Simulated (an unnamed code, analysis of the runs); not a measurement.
# Scatterers in a linear Cu chain, part 4 of 6

Aim: how strongly do single defects scatter electrons in this chain?

unnamed code; DFT RPBE, plane waves, PAW; relaxation of a chain's period (the session's first sound run).

So far, conductance of the junction (G₀): step 5 (transmission, 13 atoms, spin collinear, defect one Cu …) 0.953.

**7. Relaxing the junction, 13 atoms, spin none, defect one Cu replaced by Zn**

This step: DFT RPBE, plane waves, PAW; relaxation of a junction in a chain, ends held (unnamed code).

System of this step: linear Cu chain, one Cu replaced by Zn. The cell holds 13 atoms: 12 Cu and 1 Zn. Its edges and angles: a = 7.500 Å, b = 7.500 Å, c = 30.295 Å, α = 90.0°, β = 90.0°, γ = 90.0°. Regions: held atoms, 7 atoms (7 Cu); free atoms, 6 atoms (5 Cu and 1 Zn). Vacuum lies along a and b. The structure's axis is c.

6 atoms at the defect are free to relax, while 7 stay where the perfect chain has them, so that the ends still repeat as a lead.

Contents of input.yaml:

```yaml
crystal:
  lattice:
    - [7.5, 0.0, 0.0]
    - [0.0, 7.5, 0.0]
    - [0.0, 0.0, 30.2951046627]
  atoms:
    - { symbol: Cu, position: [0.5, 0.5, 0.0] }
    - { symbol: Cu, position: [0.5, 0.5, 0.07738012] }
    - { symbol: Cu, position: [0.5, 0.5, 0.154760239] }
    - { symbol: Cu, position: [0.5, 0.5, 0.232140359] }
    - { symbol: Cu, position: [0.5, 0.5, 0.309520478] }
    - { symbol: Cu, position: [0.5, 0.5, 0.386900598] }
    - { symbol: Zn, position: [0.5, 0.5, 0.46130994] }
    - { symbol: Cu, position: [0.5, 0.5, 0.535719283] }
    - { symbol: Cu, position: [0.5, 0.5, 0.613099402] }
    - { symbol: Cu, position: [0.5, 0.5, 0.690479522] }
    - { symbol: Cu, position: [0.5, 0.5, 0.767859641] }
    - { symbol: Cu, position: [0.5, 0.5, 0.845239761] }
    - { symbol: Cu, position: [0.5, 0.5, 0.92261988] }
kpoints:
  mp_grid: { grid: [1, 1, 2] }
scf:
  occupations: { method: fermi_dirac, width: 0.05 }
hamiltonian:
  xc: rpbe
relax:
  constraints: [{ sites: [0, 1, 2, 3, 10, 11, 12] }]
  f_tol: 0.03
  max_steps: 40
```

The run is started by

```
> dft run input.yaml --threads 4 --pin off --max-ram 8192MiB --backend cpu --events-out ev --progress --plain --runs-dir out
```

Numbers of over 12 decimals in the logs are rounded to 6 here.

The program printed:

```text
[...]
Crystal: 13 atoms, lattice volume = 1704.100 Å³
Basis set: ecut = 420 eV, 33365 PW (Γ), exchange–correlation on 108×108×432 points (8 copies of the dense FFT grid, shifted against one another)
Bands: 144, of which v1, the nominal top of the filled ones, is band 120 counted from 1 (119 counted from 0)
Symmetry: 8 space group operations
k-points: 2
[...]
SCF iter   1: F=—  HF=-82868.280935 eV  |F-HF|=—  |Δ(HF+E_count)|=         —  Δρ=5.92e-3  dr2=4.90e-1  ethr=1.77e-3  ⟨swp⟩=7.5  Hψ=1233  notcnv=0  defer=6
[...]
SCF iter  11: F=-82868.277556 eV  HF=-82868.277577 eV  |F-HF|=2.07e-5  |Δ(HF+E_count)|=   1.30e-5  Δρ=2.94e-5  dr2=1.92e-5  ethr=9.37e-9  ⟨swp⟩=4.0  Hψ=793  notcnv=0
SCF 1 converged in 11 iterations: F = -82868.277556 eV  dr2 = 1.92e-5
[...]
relax step   1: F+E_penalty+E_count = -82868.27755606 eV  Δ(F+E_penalty+E_count) = +0.000e0 eV  max|allowed force component| = 6.537e-1 eV/Å  Δτ_max = 0.0000 Å  (11 SCF iters, dr2 threshold 2.25e-5 eV, accepted)
[...]
SCF iter   7: F=-82868.315864 eV  HF=-82868.315874 eV  |F-HF|=1.02e-5  |Δ(HF+E_count)|=   2.11e-5  Δρ=2.02e-5  dr2=9.15e-6  ethr=1.11e-8  ⟨swp⟩=3.5  Hψ=756  notcnv=0
SCF 2 converged in 7 iterations: F = -82868.315864 eV  dr2 = 9.15e-6
relax step   2: F+E_penalty+E_count = -82868.31586394 eV  Δ(F+E_penalty+E_count) = -3.831e-2 eV  max|allowed force component| = 3.626e-1 eV/Å  Δτ_max = 0.0439 Å  (7 SCF iters, dr2 threshold 2.67e-5 eV, accepted)
SCF iter   1: F=—  HF=-82868.335696 eV  |F-HF|=—  |Δ(HF+E_count)|=         —  Δρ=7.71e-4  dr2=7.96e-3  ethr=3.05e-5  ⟨swp⟩=5.5  Hψ=824  notcnv=0  defer=35
[...]
SCF iter   8: F=-82868.333858 eV  HF=-82868.333866 eV  |F-HF|=8.09e-6  |Δ(HF+E_count)|=   2.76e-6  Δρ=1.79e-5  dr2=8.00e-6  ethr=3.42e-9  ⟨swp⟩=4.0  Hψ=770  notcnv=0
SCF 3 converged in 8 iterations: F = -82868.333858 eV  dr2 = 8.00e-6
relax step   3: F+E_penalty+E_count = -82868.33385802 eV  Δ(F+E_penalty+E_count) = -1.799e-2 eV  max|allowed force component| = 4.246e-2 eV/Å  Δτ_max = 0.0545 Å  (8 SCF iters, dr2 threshold 8.22e-6 eV, accepted)
SCF iter   1: F=—  HF=-82868.334353 eV  |F-HF|=—  |Δ(HF+E_count)|=         —  Δρ=7.44e-5  dr2=1.22e-4  ethr=2.66e-7  ⟨swp⟩=4.0  Hψ=675  notcnv=0  defer=35
[...]
SCF iter  10: F=-82868.334046 eV  HF=-82868.334046 eV  |F-HF|=1.05e-7  |Δ(HF+E_count)|=   1.15e-7  Δρ=1.19e-6  dr2=3.55e-8  ethr=4.17e-11  ⟨swp⟩=4.0  Hψ=756  notcnv=0
SCF 4 converged in 10 iterations: F = -82868.334046 eV  dr2 = 3.55e-8
relax step   4: F+E_penalty+E_count = -82868.33404634 eV  Δ(F+E_penalty+E_count) = -1.883e-4 eV  max|allowed force component| = 8.590e-3 eV/Å  Δτ_max = 0.0054 Å  (10 SCF iters, accepted)
SCF converged after 10 iterations
Free energy (F): -82868.334046 eV
[...]
Internal energy: -82868.168667 eV  (E = F + TS)
E sigma→0 (E₀):  -82868.251357 eV
Entropy (-TS):   -0.165379 eV (-12.721 meV/atom)
Fermi energy:    -3.090348 eV
[...]
--- Forces (eV/Å), atoms counted from 1 ---
  atom   1  Cu     0.00000000     0.00000000     0.01177584
  atom   2  Cu     0.00000000     0.00000000    -0.01301831
  atom   3  Cu     0.00000000     0.00000000     0.00560058
  atom   4  Cu    -0.00000000     0.00000000    -0.20845181
  atom   5  Cu    -0.00000000     0.00000000    -0.00659595
  atom   6  Cu     0.00000000     0.00000000     0.00570817
  atom   7  Zn     0.00000000     0.00000000    -0.00029012
  atom   8  Cu     0.00000000     0.00000000    -0.00565194
  atom   9  Cu    -0.00000000     0.00000000     0.00859050
  atom  10  Cu     0.00000000     0.00000000    -0.00124583
  atom  11  Cu    -0.00000000     0.00000000     0.19353084
  atom  12  Cu     0.00000000     0.00000000     0.02317159
  atom  13  Cu     0.00000000     0.00000000    -0.01312955
  max |Σ_I F_I| component: 6.00e-6 eV/Å
--- Relaxed structure (4 steps of the walk, 4 accepted, 0 SCFs on fresh bases) ---
  F+E_penalty+E_count = -82868.33404634 eV   max|allowed force component| = 8.590e-3 eV/Å
  atoms:
    - { symbol: Cu, position: [0.5, 0.5, 2.3076924986316252e-10] }
    - { symbol: Cu, position: [0.5, 0.5, 0.077380] }
    - { symbol: Cu, position: [0.5, 0.5, 0.154760] }
    - { symbol: Cu, position: [0.5, 0.5, 0.232140] }
    - { symbol: Cu, position: [0.5, 0.5, 0.308360] }
    - { symbol: Cu, position: [0.5, 0.5, 0.384800] }
    - { symbol: Zn, position: [0.5, 0.5, 0.461972] }
    - { symbol: Cu, position: [0.5, 0.5, 0.539144] }
    - { symbol: Cu, position: [0.5, 0.5, 0.615574] }
    - { symbol: Cu, position: [0.5, 0.5, 0.691861] }
    - { symbol: Cu, position: [0.5, 0.5, 0.767860] }
    - { symbol: Cu, position: [0.5, 0.5, 0.845240] }
    - { symbol: Cu, position: [0.5, 0.5, 0.922620] }
```

Elapsed: 62 s, on 4 threads of Arm Neoverse N1, shared host; peak memory 2.5 GiB.

Step by step:

```csv
step,energy less that of the first step (eV),largest force component (eV/Å)
1,0.0000,0.6537
2,-0.0383,0.3626
3,-0.0563,0.0425
4,-0.0565,0.0086
```

The atoms that moved most (Å):

```csv
atom,dx,dy,dz,length
Cu8,0.000,0.000,0.104,0.104
Cu9,0.000,0.000,0.075,0.075
Cu6,0.000,0.000,-0.064,0.064
Cu10,0.000,0.000,0.042,0.042
Cu5,0.000,0.000,-0.035,0.035
Zn7,0.000,0.000,0.020,0.020
```

Final coordinates:

```cif
data_structure
_symmetry_space_group_name_H-M 'P 1'
_symmetry_Int_Tables_number 1
_cell_length_a 7.5000
_cell_length_b 7.5000
_cell_length_c 30.2951
_cell_angle_alpha 90.000
_cell_angle_beta 90.000
_cell_angle_gamma 90.000
_cell_volume 1704.10
loop_
_atom_site_label
_atom_site_type_symbol
_atom_site_fract_x
_atom_site_fract_y
_atom_site_fract_z
_atom_site_occupancy
Cu1 Cu 0.50000 0.50000 0.00000 1
Cu2 Cu 0.50000 0.50000 0.07738 1
Cu3 Cu 0.50000 0.50000 0.15476 1
Cu4 Cu 0.50000 0.50000 0.23214 1
Cu5 Cu 0.50000 0.50000 0.30836 1
Cu6 Cu 0.50000 0.50000 0.38480 1
Zn7 Zn 0.50000 0.50000 0.46197 1
Cu8 Cu 0.50000 0.50000 0.53914 1
Cu9 Cu 0.50000 0.50000 0.61557 1
Cu10 Cu 0.50000 0.50000 0.69186 1
Cu11 Cu 0.50000 0.50000 0.76786 1
Cu12 Cu 0.50000 0.50000 0.84524 1
Cu13 Cu 0.50000 0.50000 0.92262 1
```

Numbers from this step:

- energy at zero smearing: -82868.2514 eV

The largest force component on a free atom ends at 0.009 eV/Å, under the limit of 0.03. Zn ends nearest to Cu at 2.34 Å and Cu at 2.34 Å.

**8. Transmission, 13 atoms, spin none, defect one Cu replaced by Zn**

This step: DFT RPBE, plane waves, PAW; transmission of a junction in a chain (unnamed code).

The transmission is computed for this geometry, without spin, unlike the transmission run before.

Contents of input.yaml:

```yaml
crystal:
  lattice:
    - [7.5, 0.0, 0.0]
    - [0.0, 7.5, 0.0]
    - [0.0, 0.0, 30.2951046627]
  atoms:
    - { symbol: Cu, position: [0.5, 0.5, 2.0e-10] }
    - { symbol: Cu, position: [0.5, 0.5, 0.0773801197] }
    - { symbol: Cu, position: [0.5, 0.5, 0.1547602392] }
    - { symbol: Cu, position: [0.5, 0.5, 0.2321403587] }
    - { symbol: Cu, position: [0.5, 0.5, 0.3083595203] }
    - { symbol: Cu, position: [0.5, 0.5, 0.3848003623] }
    - { symbol: Zn, position: [0.5, 0.5, 0.4619722772] }
    - { symbol: Cu, position: [0.5, 0.5, 0.5391442454] }
    - { symbol: Cu, position: [0.5, 0.5, 0.6155740384] }
    - { symbol: Cu, position: [0.5, 0.5, 0.6918605775] }
    - { symbol: Cu, position: [0.5, 0.5, 0.7678596412] }
    - { symbol: Cu, position: [0.5, 0.5, 0.8452397607] }
    - { symbol: Cu, position: [0.5, 0.5, 0.9226198802] }
kpoints:
  mp_grid: { grid: [1, 1, 4] }
scf:
  occupations: { method: fermi_dirac, width: 0.05 }
hamiltonian:
  xc: rpbe
output:
  transmission:
    e_range: [-2, 2]
    de: 0.035
    kmesh: [1, 1]
    reduced_basis: true
    leads: [[12, 0]]
  dos: { projected: true, e_range: [-4, 3] }
  write_potential: true
  write_density: true
  volumetric_format: npy
```

The program printed:

```text
[...]
Crystal: 13 atoms, lattice volume = 1704.100 Å³
Basis set: ecut = 420 eV, 33365 PW (Γ)
Bands: 144, of which v1, the nominal top of the filled ones, is band 120 counted from 1 (119 counted from 0)
Symmetry: 8 space group operations
[...]
k-points: 3 of 4 (time reversal used)
[...]
SCF iter   1: F=—  HF=-82868.345344 eV  |F-HF|=—  |Δ(HF+E_count)|=         —  Δρ=6.52e-3  dr2=6.11e-1  ethr=1.77e-3  ⟨swp⟩=7.3  Hψ=1834  notcnv=0  defer=13
[...]
SCF iter  15: F=-82868.331233 eV  HF=-82868.331233 eV  |F-HF|=1.62e-7  |Δ(HF+E_count)|=   3.94e-8  Δρ=1.96e-6  dr2=6.80e-8  ethr=4.17e-11  ⟨swp⟩=12.0  Hψ=1539  notcnv=0
SCF 1 converged in 15 iterations: F = -82868.331233 eV  dr2 = 6.80e-8
[...]
transmission: 38 of 228 steps passed
transmission: 76 of 228 steps passed
[...]
transmission: 228 of 228 steps passed
[...]
SCF converged after 15 iterations
Free energy (F): -82868.331233 eV
[...]
Internal energy: -82868.191497 eV  (E = F + TS)
E sigma→0 (E₀):  -82868.261365 eV
Entropy (-TS):   -0.139735 eV (-10.749 meV/atom)
Fermi energy:    -3.044224 eV
[...]
--- Band table (eV) ---
  k-point 0: bands = [... 116 lower, -3.2544, -3.2068, -3.1581, -3.1581, -2.7044, -2.6899, -1.3214, -1.2341, ... 20 higher]
  k-point 1: bands = [... 116 lower, -3.2479, -3.2061, -3.1602, -3.1602, -2.9507, -2.3958, -1.6789, -0.8632, ... 20 higher]
  k-point 2: bands = [... 116 lower, -3.2137, -3.1626, -3.1626, -3.1583, -3.1463, -2.0677, -2.0387, -0.5208, ... 20 higher]
--- Transmission ---
  basis      : 497 plane waves across, 38 finite elements along
  points     : 1, standing for a mesh of 1 x 1
[...]
filled         : 51.8 meV over the level at which it is neutral
    channels       : 1.000000e0 a spin
[...]
junction   : crystal 0 to crystal 0, 0.47 to 28.42 Å
    transmission   : 9.936832e-1 a spin
    error estimate : 5.620099e-5 a spin from the reduction of the transverse basis, at the most 1.174512e-3 at -0.145000 eV
    conductance    : 1.3703e14 S/m² at 300 K (1.3856e14 on every other energy)
[...]
resistance     : 4.1371e-4 Ω µm² beyond half of each lead's own
```

Elapsed: 1.9 min, on 4 threads; peak memory 2.9 GiB.

Numbers from this step:

```yaml
energy_at_zero_smearing: -82868.2614 eV
transmission_at_the_energy_nearest_the_fermi_level_one_spin: 0.9937
step_of_the_lead_s_hamiltonian: 2.3 meV
conductance_of_the_junction: 0.9948 G₀
```

The transmission, one spin by energy, zero at the Fermi level:

```csv
energy (eV),"transmission, one spin"
-2.000,0.973
-1.790,0.978
-1.615,0.975
-1.405,1.22
-1.195,1.06
-0.985,0.936
-0.810,0.988
-0.600,1.07
-0.565,1.07
-0.390,1.06
-0.215,1.05
-0.005,0.994
0.205,0.996
0.415,0.999
0.590,1.000
0.800,0.999
1.010,0.996
1.185,0.992
1.395,0.986
1.605,0.979
1.815,0.970
```

The open channels of the lead, one spin by energy, zero at the Fermi level:

```csv
energy (eV),"open channels of the lead, one spin"
-2.000,1
-1.790,1
-1.615,1
-1.405,3
-1.195,3
-0.985,4
-0.810,4
-0.600,6
-0.390,4
-0.215,4
-0.005,1
0.205,1
0.415,1
0.590,1
0.800,1
1.010,1
1.185,1
1.395,1
1.605,1
1.815,1
```

Projected DOS an atom over height of the atomic layer and energy from the Fermi level. Layers: Cu Cu Cu Cu Cu Cu Zn Cu Cu Cu Cu Cu Cu (hydrogen named only where alone); broadened by a Gaussian of 0.15 eV, since few k-points sample the long cell.

Ten even steps from '_' (0.0 states/eV) to '@' (13.2 states/eV), each cell a mean:
```
__________________________
__________________________
__________________________
__________________________
__________________________
__________________________
::::----::______::----::::
++++++++##::__::##++++++**
%%%%%%##%%++__++%%##%%%%%%
++++++++==@@__@@==++++++++
::::::--..++__++..--::::::
::::::::::--__--::::::::::
......::::::__::::::::....
__________________________
__________________________
__________________________
__________________________
__________________________
__________________________
____________..____________
____________..____________
__________________________
```
Columns: height of the atomic layer (Å) from 6.1e-9 to 28.0; rows upwards: energy from the Fermi level (eV) from -3.98 to 1.47.

The conductance is 0.995 G₀, with 1 channel a spin open in the lead. The lead's Hamiltonian steps by 2.3 meV, which the program lets pass, though it counts in the error estimate.

**9. Conductance and thermopower from T(E)**

This step: Landauer integrals over the computed T(E), interpolated linearly between its energies (analysis of the runs above).

Numbers from this step:

```yaml
conductance_at_300_k_interpolated_from_t_e: 0.9952 G₀
thermopower_at_300_k: 0.5041 μV/K
lorenz_number_over_l0: 1.007
```

T(E) held rigid; rough near sharp steps of T(E). The conductance at 300 K by shift of the leads' level:

shift of the leads' level (eV), conductance at 300 K (G₀) and a bar from the least value:
```
     -1.6       1.13 ########################
     -1.4       1.21 ##############################
     -1.2       1.05 ###################
     -1.0       0.76 
     -0.8       1.00 ################
     -0.6       1.07 #####################
     -0.4       1.06 ####################
     -0.2       1.05 ###################
      0.0       1.00 ################
      0.2       1.00 ################
      0.4       1.00 ################
      0.6       1.00 ################
      0.8       1.00 ################
      1.0       1.00 ################
      1.2       0.99 ################
      1.4       0.99 ###############
      1.6       0.98 ###############
```

T(E) held rigid; rough near sharp steps of T(E). The thermopower at 300 K by shift of the leads' level:

```csv
shift of the leads' level (eV),thermopower at 300 K (μV/K)
-1.6,-13.2
-1.4,-1.12
-1.2,12.7
-1.0,-29.8
-0.8,-1.83
-0.6,-0.885
-0.4,0.691
-0.2,0.525
0.0,0.504
0.2,-0.119
0.4,-0.0714
0.6,0.00586
0.8,0.0752
1.0,0.131
1.2,0.177
1.4,0.226
1.6,0.290
```

The two levels move by half the bias each and T(E) is held rigid. The current from the zero-bias T(E) by bias:

```csv
bias (V),current from the zero-bias T(E) (μA)
0.000,0
0.100,7.72
0.200,15.5
0.300,23.3
0.400,31.2
0.500,39.1
0.600,47.1
0.700,55.0
0.800,63.0
0.900,70.9
1.000,78.9
1.100,87.0
1.200,95.0
1.300,103
1.400,111
1.500,119
1.600,127
1.700,134
1.800,142
1.900,150
2.000,157
```

The thermopower is 0.504 μV/K. The Lorenz ratio is 1.01, where the Wiedemann-Franz law gives 1. Moving the level by up to 0.1 eV either way gives -0.071 to 2.9 μV/K.

(Continued in part 5 of 6.)

[Logs are printed without paths, hosts, clocks, repeated set-up lines and the standing remarks that a program may print on its own settings, such as how far it seeks lower states.]

[Hosts, paths, dates, database ids (printed as entryN), source tags and the programs' standing remarks are cut or masked in the printed files.]
